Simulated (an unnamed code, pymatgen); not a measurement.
# Powder indexing, worked

The list is the powder pattern of one crystalline phase, taken with Cu Kα (mean) X-rays, λ = 1.54184 Å. Its formula is Ca2MgSn2. Its calculated density is 4.05 g/cm³.

The pattern is calculated, not measured: kinematic powder X-ray diffraction, neutral independent atoms without anomalous dispersion, Lorentz-polarisation factor of an unpolarised beam without monochromator (pymatgen; no thermal factor). The library's third form-factor coefficient of Sn was corrected from 2.118 to 2.78. Listed are lines of intensity 0.5 or more between 5° and 70°, the first 28.

```tsv
2θ (°)	I
16.625	4.6
19.064	54.9
21.446	75.8
23.597	1.4
27.421	8.2
30.510	30.3
31.950	3.1
33.613	52.5
34.808	51.0
35.074	100.0
38.683	20.3
38.931	28.6
42.600	0.8
42.820	3.4
43.693	13.2
44.869	22.2
45.813	0.7
46.237	6.7
48.067	8.1
48.276	3.7
51.014	1.7
51.214	1.4
51.406	7.3
52.360	28.5
53.009	3.3
56.047	13.3
56.593	7.3
59.243	2.5
```

Q: What are the crystal system, the lattice parameters and the possible space groups?

A cell with orthorhombic axes accounts for every line: 1/d² = h²/a² + k²/b² + l²/c². Least squares over the listed lines gives 1/a² = 0.046713, 1/b² = 0.023631 and 1/c² = 0.011535 Å⁻².

| 2θ (°) | 1/d² obs | hkl | 1/d² calc |
| --- | --- | --- | --- |
| 16.625 | 0.03517 | 011 | 0.03517 |
| 19.064 | 0.04614 | 002 | 0.04614 |
| 21.446 | 0.05825 | 101 | 0.05825 |
| 23.597 | 0.07035 | 110 | 0.07034 |
| 27.421 | 0.09452 | 020 | 0.09452 |
| 30.510 | 0.11649 | 112 | 0.11649 |
| 31.950 | 0.12745 | 013 | 0.12745 |
| 33.613 | 0.14067 | 022 | 0.14067 |
| 34.808 | 0.15053 | 103 | 0.15053 |
| 35.074 | 0.15277 | 121 | 0.15277 |
| 38.683 | 0.18457 | 004 | 0.18457 |
| 38.931 | 0.18685 | 200 | 0.18685 |
| 42.600 | 0.22202 | 211 | 0.22202 |
| 42.820 | 0.22421 | 031 | 0.22421 |

(The table shows the first 14 lines; the rest index alike.) Cell: a = 4.6268 Å, b = 6.5052 Å, c = 9.3107 Å; volume 280.2 Å³. The axes may be named in another order, which changes the symbols below.

All indices obey h+k+l=2n, so the lattice is body-centred (I). The space group sets no further condition on zones or rows. Absences alone leave I222, I2_12_12_1, I2mm, Im2m, Imm2 and Immm; intensities must choose among them.

Z = ρV/(1.6605 M) = 4.05 × 280.2/(1.6605 × 341.88) = 2.00, so Z = 2.

The structure behind the pattern is Ca₂MgSn₂ in Immm (no. 71):

| site | atom | x | y | z |
| --- | --- | --- | --- | --- |
| 4h | Sn | 1/2 | 0.2722 | 0 |
| 4j | Ca | 0 | 1/2 | 0.8000 |
| 2a | Mg | 0 | 0 | 0 |

A made-up structure: cell and coordinates come from a PBEsol relaxation of a made-up starting structure.

Measured cost of the runs behind these results (Ca2MgSn2), all on 4 threads of AMD EPYC 7B13 (Zen 3), shared host:

| program | run | level | atoms | k-mesh | cutoff | wall time |
| --- | --- | --- | --- | --- | --- | --- |
| pymatgen | X-ray powder pattern | – | – | – | – | 1.6 s |
| unnamed code | cell relaxation | PBEsol | 5 | 7×7×7 | 420 eV | 15 s |

[Logs are printed without paths, hosts, clocks, repeated set-up lines and the standing remarks that a program may print on its own settings, such as how far it seeks lower states.]

[A formula made up here can match a known compound.]
